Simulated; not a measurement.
## Dielectric response of Li2O (111) films

Wanted: ε of antifluorite Li2O (111) by finite fields on slabs, and the band edges against the vacuum where run.

Method: plane-wave DFT, PBE, built-in PAW (set soft_1); PAW set soft_1, in the first sound run; inputs show where later runs differ.

## 1. The structure

The cell holds 6 atoms: 4 Li and 2 O. Its edges and angles: a = 3.267 Å, b = 3.267 Å, c = 22.001 Å, α = 90.0°, β = 90.0°, γ = 120.0°. It derives from Li2O (antifluorite Li2O). Vacuum lies along c.

## 2. Relaxing the slab, 6 atoms, units 2

The structure is relaxed first, because levels and dipoles at a surface follow the positions of the outer atoms.

Contents of input.yaml:

```yaml
crystal:
  lattice:
    - [3.26683333, 0.0, 0.0]
    - [-1.63341666, 2.82916065, 0.0]
    - [0.0, 0.0, 22.0010373655]
  atoms:
    - { symbol: Li, position: [0.66666667, 0.33333333, 0.4090716201] }
    - { symbol: O, position: [0.33333333, 0.66666667, 0.4393810801] }
    - { symbol: Li, position: [0.0, 0.0, 0.46969054] }
    - { symbol: Li, position: [0.33333333, 0.66666667, 0.53030946] }
    - { symbol: O, position: [0.0, 0.0, 0.5606189199] }
    - { symbol: Li, position: [0.66666667, 0.33333333, 0.5909283799] }
kpoints:
  mp_grid: { grid: [12, 12, 1] }
hamiltonian:
  xc: pbe
  pseudopotentials: { kind: paw, paw: { folder: soft_1 } }
scf:
  occupations: { method: fixed }
  convergence: { dr2_threshold: 1.0e-09 }
efield:
  axis: 3
  dipole_correction: true
  ramp_position: 0.97
  ramp_width: 0.06
relax:
  f_tol: 0.003
  max_steps: 100
output:
  eigenvalues: true
  write_potential: true
  write_density: true
  volumetric_format: npy
```

Started as:

```bash
$ dft run input.yaml --threads 4 --pin off --max-ram 8192MiB --backend cpu --events-out ev --progress --plain --runs-dir out
```

Numbers of over 12 decimals in the logs are rounded to 6 here.

The program printed:

```text
Engine: dft, aarch64-unknown-linux-gnu
Pseudopotentials: kind: paw
Pseudopotential: Li, paw, valence charge 3, recommended cutoff 420 eV (normal), soft_1/Li.paw
Pseudopotential: O, paw, valence charge 6, recommended cutoff 420 eV (normal), soft_1/O.paw
Functional definition: PBE
  parameter kappa = 0.804
  parameter beta = 0.066725
  exchange = pbe_x(kappa = kappa, mu = beta*pi^2/3)
  correlation = pbe_c(beta = beta)
Crystal: 6 atoms, lattice volume = 203.342 Å³
Basis set: ecut = 420 eV, 4069 PW (Γ), exchange–correlation on 48×48×300 points (8 copies of the dense FFT grid, shifted against one another)
Bands: 18, of which v1, the nominal top of the filled ones, is band 12 counted from 1 (11 counted from 0)
Symmetry: 6 space group operations
k-points: 19 of 144 (time reversal used)
Non-local potential: Li, projectors of the file, l = 0: 3, l = 1: 2, l = 2: 1
Non-local potential: O, projectors of the file, l = 0: 2, l = 1: 2, l = 2: 1
PAW form: soft (Blöchl's): semilocal exchange-correlation on the pseudo side does not see the compensation charge
PAW one-centre angular grid: Li, 110 points (default); XC on 96 Gauss nodes
PAW one-centre angular grid: O, 110 points (default); XC on 64 Gauss nodes
Initial density: superposition of atomic densities (neutral atoms: chi_scale 0, normalization atom)
Initial wavefunctions: pseudopotential atomic-orbital guess
Functional: x = pbe(κ = 0.804, μ = 0.219515), c = pbe(β = 0.066725)
SCF iter   1: F=—  HF=-1965.851196 eV  |F-HF|=—  |Δ(HF+E_count)|=         —  Δρ=7.94e-2  dr2=1.92e1  ethr=3.10e-3  p=0.000 e·Å  D=4.10e-14 V/Å  ΔV_dip=-0.00 eV  dr2_dipole=6.22e-13  V_vac-E_F(+/−)=15.89/15.89 eV  ⟨swp⟩=5.3  Hψ=1696  notcnv=0  defer=71
efield: sawtooth ramp at fractional position 0.9700 (set: `efield.ramp_position`, or a place that a band, a saddle search or an elastic batch's reference lends), width 0.0600; the density the first Hamiltonian is built on has a dipole p = 0.000 e·Å; the dipole correction subtracts the counter field D = 4.10e-14 V/Å, which shifts the + side's vacuum level by -0.00 eV against the − side's; the planar-averaged density in the ramp window peaks in size at 7.9e-7 e/Å³
preconditioner: auto → none  [insulator: Δε(μ)=7.763 eV  Ē_g=16.529 eV  n_scr=12 (ndim 8)  ℏωp=10.4 eV  f_vac=0.600  ε∞_Penn≈1.4]
SCF iter   2: F=—  HF=-1960.935149 eV  |F-HF|=—  |Δ(HF+E_count)|=    4.92e0  Δρ=7.55e-2  dr2=7.54e0  ethr=3.10e-3  p=0.000 e·Å  D=5.26e-7 V/Å  ΔV_dip=-0.00 eV  dr2_dipole=3.06e-11  V_vac-E_F(+/−)=4.16/4.16 eV  ⟨swp⟩=3.8  Hψ=1004  notcnv=0  defer=74  κ⁻¹=1.0e0(r=1)
density mixer auto → broyden: gapped, with few screened modes (density of states about μ 0.08 of a free-electron gas's, 12 screened modes)
SCF iter   3: F=—  HF=-1959.248729 eV  |F-HF|=—  |Δ(HF+E_count)|=    1.69e0  Δρ=1.02e-2  dr2=5.24e-1  ethr=3.10e-3  p=0.000 e·Å  D=2.84e-6 V/Å  ΔV_dip=-0.00 eV  dr2_dipole=1.19e-12  V_vac-E_F(+/−)=6.22/6.22 eV  ⟨swp⟩=2.6  Hψ=715  notcnv=0  defer=61  κ⁻¹=4.4e-3(r=2)
SCF iter   4: F=—  HF=-1959.181313 eV  |F-HF|=—  |Δ(HF+E_count)|=   6.74e-2  Δρ=8.07e-3  dr2=2.99e-1  ethr=2.18e-3  p=0.000 e·Å  D=1.96e-6 V/Å  ΔV_dip=-0.00 eV  dr2_dipole=2.81e-12  V_vac-E_F(+/−)=2.58/2.58 eV  ⟨swp⟩=3.2  Hψ=968  notcnv=0  defer=60  κ⁻¹=1.9e-4(r=3)
SCF iter   5: F=—  HF=-1959.118663 eV  |F-HF|=—  |Δ(HF+E_count)|=   6.27e-2  Δρ=2.06e-3  dr2=3.97e-2  ethr=1.24e-3  p=0.000 e·Å  D=2.80e-6 V/Å  ΔV_dip=-0.00 eV  dr2_dipole=4.66e-12  V_vac-E_F(+/−)=4.31/4.31 eV  ⟨swp⟩=2.8  Hψ=525  notcnv=0  defer=74  κ⁻¹=1.9e-4(r=4)
SCF iter   6: F=—  HF=-1959.109913 eV  |F-HF|=—  |Δ(HF+E_count)|=   8.75e-3  Δρ=8.30e-4  dr2=3.20e-3  ethr=1.66e-4  p=0.000 e·Å  D=1.65e-6 V/Å  ΔV_dip=-0.00 eV  dr2_dipole=6.28e-12  V_vac-E_F(+/−)=3.56/3.56 eV  ⟨swp⟩=2.6  Hψ=609  notcnv=0  defer=72  κ⁻¹=6.2e-6(r=5)
SCF iter   7: F=—  HF=-1959.109115 eV  |F-HF|=—  |Δ(HF+E_count)|=   7.98e-4  Δρ=1.32e-4  dr2=8.72e-5  ethr=1.33e-5  p=-0.000 e·Å  D=-1.24e-6 V/Å  ΔV_dip=0.00 eV  dr2_dipole=7.17e-12  V_vac-E_F(+/−)=3.70/3.70 eV  ⟨swp⟩=2.6  Hψ=485  notcnv=0  defer=75  κ⁻¹=2.8e-7(r=6)
SCF iter   8: F=—  HF=-1959.109105 eV  |F-HF|=—  |Δ(HF+E_count)|=   9.90e-6  Δρ=2.58e-5  dr2=1.00e-6  ethr=3.63e-7  p=0.000 e·Å  D=9.72e-7 V/Å  ΔV_dip=-0.00 eV  dr2_dipole=3.78e-12  V_vac-E_F(+/−)=3.68/3.68 eV  ⟨swp⟩=2.1  Hψ=441  notcnv=0  defer=71  κ⁻¹=2.1e-8(r=7)
SCF iter   9: F=—  HF=-1959.109077 eV  |F-HF|=—  |Δ(HF+E_count)|=   2.77e-5  Δρ=1.11e-5  dr2=6.91e-7  ethr=4.18e-9  p=-0.000 e·Å  D=-7.20e-7 V/Å  ΔV_dip=0.00 eV  dr2_dipole=1.37e-12  V_vac-E_F(+/−)=3.68/3.68 eV  ⟨swp⟩=2.0  Hψ=487  notcnv=0  defer=56  κ⁻¹=3.9e-10(r=8)
SCF iter  10: F=—  HF=-1959.109077 eV  |F-HF|=—  |Δ(HF+E_count)|=   1.35e-7  Δρ=5.68e-6  dr2=1.88e-7  ethr=2.88e-9  p=-0.000 e·Å  D=-2.93e-8 V/Å  ΔV_dip=0.00 eV  dr2_dipole=1.13e-12  V_vac-E_F(+/−)=3.68/3.68 eV  ⟨swp⟩=1.0  Hψ=315  notcnv=0  defer=56  κ⁻¹=8.4e-10(r=8)
SCF iter  11: F=—  HF=-1959.109077 eV  |F-HF|=—  |Δ(HF+E_count)|=   4.58e-8  Δρ=5.29e-7  dr2=2.15e-9  ethr=7.82e-10  p=0.000 e·Å  D=1.03e-6 V/Å  ΔV_dip=-0.00 eV  dr2_dipole=4.90e-12  V_vac-E_F(+/−)=3.68/3.68 eV  ⟨swp⟩=2.1  Hψ=407  notcnv=0  defer=56  κ⁻¹=2.3e-10(r=8)
SCF iter  12: F=-1959.109077 eV  HF=-1959.109077 eV  |F-HF|=2.25e-11  |Δ(HF+E_count)|=  4.22e-10  Δρ=1.54e-7  dr2=5.29e-11  ethr=4.17e-12  p=-0.000 e·Å  D=-6.76e-7 V/Å  ΔV_dip=0.00 eV  dr2_dipole=2.65e-12  V_vac-E_F(+/−)=3.68/3.68 eV  ⟨swp⟩=16.5  Hψ=2714  notcnv=0
SCF 1 converged in 12 iterations: F = -1959.109077 eV  dr2 = 5.29e-11
  greatest PAW one-centre occupation: 1.000 electrons in one spin orbital (limit 2), on the Li atom at site 2 (counted from 0), in its partial waves of l = 0
relax step   1: F+E_penalty+E_count = -1959.10907717 eV  Δ(F+E_penalty+E_count) = +0.000e0 eV  max|allowed force component| = 2.490e-1 eV/Å  Δτ_max = 0.0000 Å  (12 SCF iters, accepted)
Initial density: handed on by an earlier stage of this run
Initial wavefunctions: those handed on with the density
iter 1 solved again at ethr=5.93e-6 eV; its pass at ethr=3.10e-3 eV (dr2=1.42e-3 eV) is discarded
SCF iter   1: F=—  HF=-1959.118801 eV  |F-HF|=—  |Δ(HF+E_count)|=         —  Δρ=5.97e-4  dr2=1.43e-3  ethr=5.93e-6  p=-0.000 e·Å  D=-6.76e-7 V/Å  ΔV_dip=0.00 eV  dr2_dipole=4.93e-12  V_vac-E_F(+/−)=3.74/3.74 eV  ⟨swp⟩=2.2  Hψ=1276  notcnv=0  defer=75
[...]
SCF iter   7: F=-1959.119916 eV  HF=-1959.119916 eV  |F-HF|=1.29e-10  |Δ(HF+E_count)|=  7.59e-11  Δρ=2.23e-7  dr2=1.77e-10  ethr=4.17e-12  p=-0.000 e·Å  D=-3.63e-7 V/Å  ΔV_dip=0.00 eV  dr2_dipole=1.00e-13  V_vac-E_F(+/−)=3.94/3.94 eV  ⟨swp⟩=12.6  Hψ=2062  notcnv=0
SCF 3 converged in 7 iterations: F = -1959.119916 eV  dr2 = 1.77e-10
  greatest PAW one-centre occupation: 1.000 electrons in one spin orbital (limit 2), on the Li atom at site 3 (counted from 0), in its partial waves of l = 0
relax step   3: F+E_penalty+E_count = -1959.11991629 eV  Δ(F+E_penalty+E_count) = -1.373e-3 eV  max|allowed force component| = 2.373e-2 eV/Å  Δτ_max = 0.0138 Å  (7 SCF iters, accepted)
[...]
relax step   4: F+E_penalty+E_count = -1959.12001907 eV  Δ(F+E_penalty+E_count) = -1.028e-4 eV  max|allowed force component| = 7.114e-3 eV/Å  Δτ_max = 0.0032 Å  (8 SCF iters, accepted)
SCF iter   1: F=—  HF=-1959.120070 eV  |F-HF|=—  |Δ(HF+E_count)|=         —  Δρ=7.16e-5  dr2=3.52e-5  ethr=1.04e-6  p=0.000 e·Å  D=1.20e-7 V/Å  ΔV_dip=-0.00 eV  dr2_dipole=1.22e-13  V_vac-E_F(+/−)=3.94/3.94 eV  ⟨swp⟩=2.0  Hψ=799  notcnv=0  defer=62
efield: sawtooth ramp at fractional position 0.9700 (set: `efield.ramp_position`, or a place that a band, a saddle search or an elastic batch's reference lends), width 0.0600; the density the first Hamiltonian is built on has a dipole p = 0.000 e·Å; the dipole correction subtracts the counter field D = 1.20e-7 V/Å, which shifts the + side's vacuum level by -0.00 eV against the − side's; the planar-averaged density in the ramp window peaks in size at 3.8e-7 e/Å³
preconditioner: auto → none  [insulator: Δε(μ)=2.881 eV  Ē_g=10.921 eV  n_scr=12 (ndim 8)  ℏωp=10.4 eV  f_vac=0.697  ε∞_Penn≈1.9]
SCF iter   2: F=—  HF=-1959.120063 eV  |F-HF|=—  |Δ(HF+E_count)|=   7.23e-6  Δρ=2.47e-5  dr2=4.80e-6  ethr=1.46e-7  p=-0.000 e·Å  D=-1.14e-7 V/Å  ΔV_dip=0.00 eV  dr2_dipole=2.72e-14  V_vac-E_F(+/−)=3.95/3.95 eV  ⟨swp⟩=2.0  Hψ=608  notcnv=0  defer=27  κ⁻¹=1.0e0(r=1)
density mixer auto → broyden: gapped, with few screened modes (density of states about μ 0.02 of a free-electron gas's, 12 screened modes)
SCF iter   3: F=—  HF=-1959.120061 eV  |F-HF|=—  |Δ(HF+E_count)|=   1.16e-6  Δρ=1.68e-5  dr2=4.74e-7  ethr=2.00e-8  p=-0.000 e·Å  D=-3.00e-8 V/Å  ΔV_dip=0.00 eV  dr2_dipole=3.32e-15  V_vac-E_F(+/−)=3.94/3.94 eV  ⟨swp⟩=2.0  Hψ=429  notcnv=0  defer=27  κ⁻¹=2.5e-2(r=2)
SCF iter   4: F=—  HF=-1959.120031 eV  |F-HF|=—  |Δ(HF+E_count)|=   3.07e-5  Δρ=6.49e-6  dr2=7.76e-8  ethr=1.97e-9  p=0.000 e·Å  D=3.56e-9 V/Å  ΔV_dip=-0.00 eV  dr2_dipole=4.84e-15  V_vac-E_F(+/−)=3.94/3.94 eV  ⟨swp⟩=2.0  Hψ=467  notcnv=0  defer=27  κ⁻¹=3.1e-3(r=3)
SCF iter   5: F=—  HF=-1959.120031 eV  |F-HF|=—  |Δ(HF+E_count)|=   8.02e-9  Δρ=1.64e-6  dr2=2.25e-9  ethr=3.23e-10  p=-0.000 e·Å  D=-4.25e-8 V/Å  ΔV_dip=0.00 eV  dr2_dipole=6.62e-15  V_vac-E_F(+/−)=3.94/3.94 eV  ⟨swp⟩=2.0  Hψ=420  notcnv=0  defer=27  κ⁻¹=4.9e-5(r=4)
iter 6 did not close the SCF: its close was put off until two iterations running show no level that it waits for move by more than its bar (scf_convergence_deferred on its scf_iter line)
SCF iter   6: F=-1959.120031 eV  HF=-1959.120031 eV  |F-HF|=4.32e-12  |Δ(HF+E_count)|=   1.67e-9  Δρ=2.37e-7  dr2=6.90e-11  ethr=4.17e-12  p=0.000 e·Å  D=5.02e-8 V/Å  ΔV_dip=-0.00 eV  dr2_dipole=3.21e-14  V_vac-E_F(+/−)=3.94/3.94 eV  ⟨swp⟩=10.1  Hψ=1922  notcnv=0  κ⁻¹=1.9e-7(r=5)
iter 7 did not close the SCF: its close was put off until two iterations running show no level that it waits for move by more than its bar (scf_convergence_deferred on its scf_iter line)
SCF iter   7: F=-1959.120031 eV  HF=-1959.120031 eV  |F-HF|=4.62e-11  |Δ(HF+E_count)|=  3.84e-11  Δρ=1.80e-7  dr2=5.55e-11  ethr=1.00e-12  p=-0.000 e·Å  D=-2.11e-7 V/Å  ΔV_dip=0.00 eV  dr2_dipole=1.84e-13  V_vac-E_F(+/−)=3.94/3.94 eV  ⟨swp⟩=5.1  Hψ=1735  notcnv=0  κ⁻¹=7.1e-8(r=6)
SCF iter   8: F=-1959.120031 eV  HF=-1959.120031 eV  |F-HF|=1.82e-12  |Δ(HF+E_count)|=  2.07e-11  Δρ=2.28e-8  dr2=7.55e-13  ethr=1.00e-12  p=0.000 e·Å  D=2.14e-8 V/Å  ΔV_dip=-0.00 eV  dr2_dipole=1.28e-14  V_vac-E_F(+/−)=3.94/3.94 eV  ⟨swp⟩=5.5  Hψ=1578  notcnv=0
SCF 5 converged in 8 iterations: F = -1959.120031 eV  dr2 = 7.55e-13
relax step   5: F+E_penalty+E_count = -1959.12003072 eV  Δ(F+E_penalty+E_count) = -1.164e-5 eV  max|allowed force component| = 4.288e-4 eV/Å  Δτ_max = 0.0014 Å  (8 SCF iters, accepted)
WARN: The output density's exchange-correlation potential varies sharply where the density is thin. Do not read a vacuum level from v_tot or v_xc, or from such a field of the output density. On a cell that repeats whose density bears no net charge and no dipole along the vacuum's axis use v_es (v_loc + v_h of the components); under efield.dipole_correction with no amplitude use v_es + v_field, which holds any externa [...]
SCF converged after 8 iterations
Stability not checked: this state was not tested for a lower state beside it, because the mixer in use, unlike msr1, does not test its closes by its own steps (another_mixer; see scf.mixing.algorithm and scf.lower_state_search)
Free energy (F): -1959.120031 eV
Harris-Foulkes:  -1959.120031 eV  (|F-HF|=1.82e-12)
Internal energy: -1959.120031 eV  (E = F + TS)
E sigma→0 (E₀):  -1959.120031 eV
Fermi energy:    -2.283473 eV
Dipole field:    D = -0.000000 V/Å  (p = -0.000000 e·Å, saw-weighted, corrected)
Work function:   Φ+ = 3.9399 eV   Φ− = 3.9399 eV
Levels:          The Fermi level and band energies are counted from a zero that moves with the ramp; work functions are not
--- Per-component energies (eV) ---
  E_band       = -471.992262
  E_kinetic    = 406.667945
  E_local      = -13517.196425  (includes V_loc(G=0)·N_el)
  E_nonlocal   = 27.061192
  E_hartree    = 6500.411863
  E_xc         = -182.136623
  E_vxc        = -232.963730  (∫ρ·V_xc dr)
  E_paw        = -421.614960  (= ΣΔE_a)
  E_vpaw       = -156.387690  (= ΣTr[D̂ρ^β])
  E_aug_tail   = 0.002711  (compensation charges beyond the density's cutoff)
  E_efield     = 0.000000  (sawtooth field / dipole correction)
  E_vefield    = 0.000000  (∫n·V_field dr)
  E_ewald      = 5227.684267
  E_smearing   = -0.000000  (= −TS)
  E_closure    = 0.000000  (closes the sum)
  Σ components = -1959.120031   (vs F -1959.120031, Δ=0.00e0)
--- Forces (eV/Å), atoms counted from 1 ---
  atom   1  Li     0.00000000     0.00000000     0.00033378
  atom   2  O      0.00000000     0.00000000     0.00001878
  atom   3  Li    -0.00000000    -0.00000000    -0.00042786
  atom   4  Li     0.00000000     0.00000000     0.00042882
  atom   5  O     -0.00000000    -0.00000000    -0.00001894
  atom   6  Li     0.00000000    -0.00000000    -0.00033421
  max |Σ_I F_I| component: 3.72e-7 eV/Å
--- Band table (eV; the first three rows and the last of 19) ---
  k-point 0: bands = [... 8 lower, -2.5011, -2.5011, -2.2835, -2.2835, 0.6014, 0.8447, 1.7928, 2.4143, ... 2 higher]
  k-point 1: bands = [... 8 lower, -2.6082, -2.5692, -2.4336, -2.3216, 0.7349, 0.9501, 1.9244, 2.5342, ... 2 higher]
  k-point 2: bands = [... 8 lower, -2.7985, -2.7419, -2.7390, -2.4303, 1.1198, 1.2668, 2.3162, 2.8927, ... 2 higher]
  k-point 18: bands = [... 8 lower, -3.9236, -3.4072, -2.9532, -2.9532, 4.8222, 5.6504, 5.6504, 6.0823, ... 2 higher]
--- Relaxed structure (5 steps of the walk, 5 accepted, 0 SCFs on fresh bases) ---
  F+E_penalty+E_count = -1959.12003072 eV   max|allowed force component| = 4.288e-4 eV/Å
  atoms:
    - { symbol: Li, position: [0.666667, 0.333333, 0.410732] }
    - { symbol: O, position: [0.333333, 0.666667, 0.438848] }
    - { symbol: Li, position: [0, 0, 0.469513] }
    - { symbol: Li, position: [0.333333, 0.666667, 0.530487] }
    - { symbol: O, position: [-1.5354589166539983e-19, 0, 0.561152] }
    - { symbol: Li, position: [0.666667, 0.333333, 0.589268] }
```

It took 11 s on 4 threads of Arm Neoverse V1, shared host; peak memory 0.45 GiB; 42 s of CPU time.

Relaxation path:

| step | energy less that of the first step (eV) | largest force component (eV/Å) |
| --- | --- | --- |
| 1 | 0.0000 | 0.2490 |
| 2 | -0.0095 | 0.0753 |
| 3 | -0.0108 | 0.0237 |
| 4 | -0.0109 | 0.0071 |
| 5 | -0.0110 | 0.0004 |

The run keeps the 6 symmetry operations that it works with, so distortions that break them were not tested.

The atoms that moved most (Å):

| atom | dx | dy | dz | length |
| --- | --- | --- | --- | --- |
| Li1 | 0.000 | 0.000 | 0.037 | 0.037 |
| Li6 | 0.000 | 0.000 | -0.037 | 0.037 |
| O5 | 0.000 | 0.000 | 0.012 | 0.012 |
| O2 | 0.000 | 0.000 | -0.012 | 0.012 |

Final coordinates:

```xyz
6
Lattice="3.2668 0.0000 0.0000 -1.6334 2.8292 0.0000 0.0000 0.0000 22.0010" Properties=species:S:1:pos:R:3
Li    1.6334    0.9431    9.0365
O     0.0000    1.8861    9.6551
Li    0.0000    0.0000   10.3298
Li    0.0000    1.8861   11.6713
O     0.0000    0.0000   12.3459
Li    1.6334    0.9431   12.9645
```

Numbers from this step:

| Quantity | Value |
| --- | --- |
| gap on the k-mesh | 2.885 eV |
| dipole along the normal | -1.46e-7 e·Å |
| ionisation energy, upper face | 3.940 eV |
| electron affinity, upper face | 1.055 eV |

Running mean over 2.667 Å of the planar mean; the ramp of the sawtooth is left out. The electron's electrostatic potential energy less the highest filled level by z:

z (Å), electron's electrostatic potential energy less the highest filled level (eV) and a bar from the least value:
```
        3       3.94 ##############################
        4       3.94 ##############################
        5       3.94 ##############################
        6       3.92 ##############################
        7       3.78 #############################
        8       2.12 ####################
        9      -0.76 #####
       10      -1.75 
       11      -1.76 
       12      -1.75 
       13      -0.77 #####
       14       2.12 ####################
       15       3.78 #############################
       16       3.92 ##############################
       17       3.94 ##############################
       18       3.94 ##############################
       19       3.94 ##############################
```

The relaxation took 5 steps and lowered the energy by 0.011 eV; the largest force on the free atoms ends at 4.3e-4 eV/Å.

The gap is 2.88 eV, with the valence edge 3.94 eV and the conduction edge 1.05 eV under the upper vacuum level.

## 3. Atoms held, 6 atoms, units 2, field 0.1 V/Å

A sawtooth potential applies the field, turning back in the middle of the vacuum. With the dipole correction the typed value is the field outside the slab. The induced dipole is small, so the SCF threshold is tight.

Contents of input.yaml:

```yaml
crystal:
  lattice:
    - [3.2668333279, -2.9e-09, 0.0]
    - [-1.6334166614, 2.8291606533, 0.0]
    - [0.0, 0.0, 22.0010373655]
  atoms:
    - { symbol: Li, position: [0.6666666667, 0.3333333333, 0.4107321357] }
    - { symbol: O, position: [0.3333333333, 0.6666666667, 0.4388475461] }
    - { symbol: Li, position: [0.0, 0.0, 0.4695128156] }
    - { symbol: Li, position: [0.3333333333, 0.6666666667, 0.5304871785] }
    - { symbol: O, position: [0.0, 0.0, 0.5611524558] }
    - { symbol: Li, position: [0.6666666667, 0.3333333333, 0.5892678684] }
kpoints:
  mp_grid: { grid: [12, 12, 1] }
hamiltonian:
  xc: pbe
  pseudopotentials: { kind: paw, paw: { folder: soft_1 } }
scf:
  occupations: { method: fixed }
  convergence: { dr2_threshold: 1.0e-10 }
efield:
  axis: 3
  dipole_correction: true
  ramp_position: 0.952
  ramp_width: 0.096
  amplitude: 0.1
output:
  write_potential: true
  write_density: true
  volumetric_format: npy
```

The program printed:

```text
[...]
Crystal: 6 atoms, lattice volume = 203.342 Å³
Basis set: ecut = 420 eV, 4069 PW (Γ)
Bands: 18, of which v1, the nominal top of the filled ones, is band 12 counted from 1 (11 counted from 0)
Symmetry: 6 space group operations
k-points: 19 of 144 (time reversal used)
[...]
SCF iter   1: F=—  HF=-1965.700921 eV  |F-HF|=—  |Δ(HF+E_count)|=         —  Δρ=7.91e-2  dr2=1.87e1  ethr=3.10e-3  p=0.036 e·Å  D=3.23e-2 V/Å  ΔV_dip=-0.71 eV  dr2_dipole=5.44e-4  V_vac-E_F(+/−)=16.49/15.29 eV  ⟨swp⟩=5.5  Hψ=1717  notcnv=0  defer=72
[...]
SCF iter  12: F=-1959.121371 eV  HF=-1959.121371 eV  |F-HF|=3.00e-11  |Δ(HF+E_count)|=  1.60e-10  Δρ=2.22e-7  dr2=8.97e-11  ethr=1.00e-12  p=0.024 e·Å  D=2.16e-2 V/Å  ΔV_dip=-0.48 eV  dr2_dipole=4.00e-12  V_vac-E_F(+/−)=4.62/3.18 eV  ⟨swp⟩=11.3  Hψ=2200  notcnv=0
SCF 1 converged in 12 iterations: F = -1959.121371 eV  dr2 = 8.97e-11
[...]
SCF converged after 12 iterations
[...]
Free energy (F): -1959.121371 eV
[...]
Internal energy: -1959.121371 eV  (E = F + TS)
E sigma→0 (E₀):  -1959.121371 eV
Fermi energy:    -2.277841 eV
Dipole field:    D = 0.021645 V/Å  (p = 0.024323 e·Å, saw-weighted, corrected)
Work function:   not extracted (applied field tilts the vacuum); planar V_es + V_field profile in the machine report
[...]
--- Band table (eV; the first three rows and the last of 19) ---
  k-point 0: bands = [... 8 lower, -2.5098, -2.5098, -2.2778, -2.2778, 0.4709, 0.9487, 1.5474, 2.5747, ... 2 higher]
  k-point 1: bands = [... 8 lower, -2.6172, -2.5772, -2.4271, -2.3168, 0.5972, 1.0624, 1.6756, 2.6960, ... 2 higher]
  k-point 2: bands = [... 8 lower, -2.8032, -2.7486, -2.7332, -2.4268, 0.9637, 1.4000, 2.0587, 3.0586, ... 2 higher]
  k-point 18: bands = [... 8 lower, -3.8858, -3.4073, -2.9938, -2.9153, 4.8172, 5.5413, 5.7480, 6.0365, ... 2 higher]
```

Run time: 3.3 s. Hardware: 4 threads; peak memory 0.4 GiB; 11 s of CPU time.

The column dr2 measures how far the density is from self-consistency, as an energy; F and HF (Harris–Foulkes) agree once it is small.

Numbers from this step:

- gap on the k-mesh: 2.749 eV
- dipole along the normal: 0.02432 e·Å

The dipole is 0.0243 e·Å, and the gap on the mesh 2.749 eV.

(Continued in part 2 of 4.)

[Logs are printed without paths, hosts, clocks, repeated set-up lines and the standing remarks that a program may print on its own settings, such as how far it seeks lower states.]

[Hosts, paths, dates, database ids (printed as entryN), source tags and the programs' standing remarks are cut or masked in the printed files.]

[Maps of the electrostatic potential energy from the program leave out the sawtooth potential of an applied field or a dipole correction, so their vacuum need not be flat; planar profiles and work functions include it.]
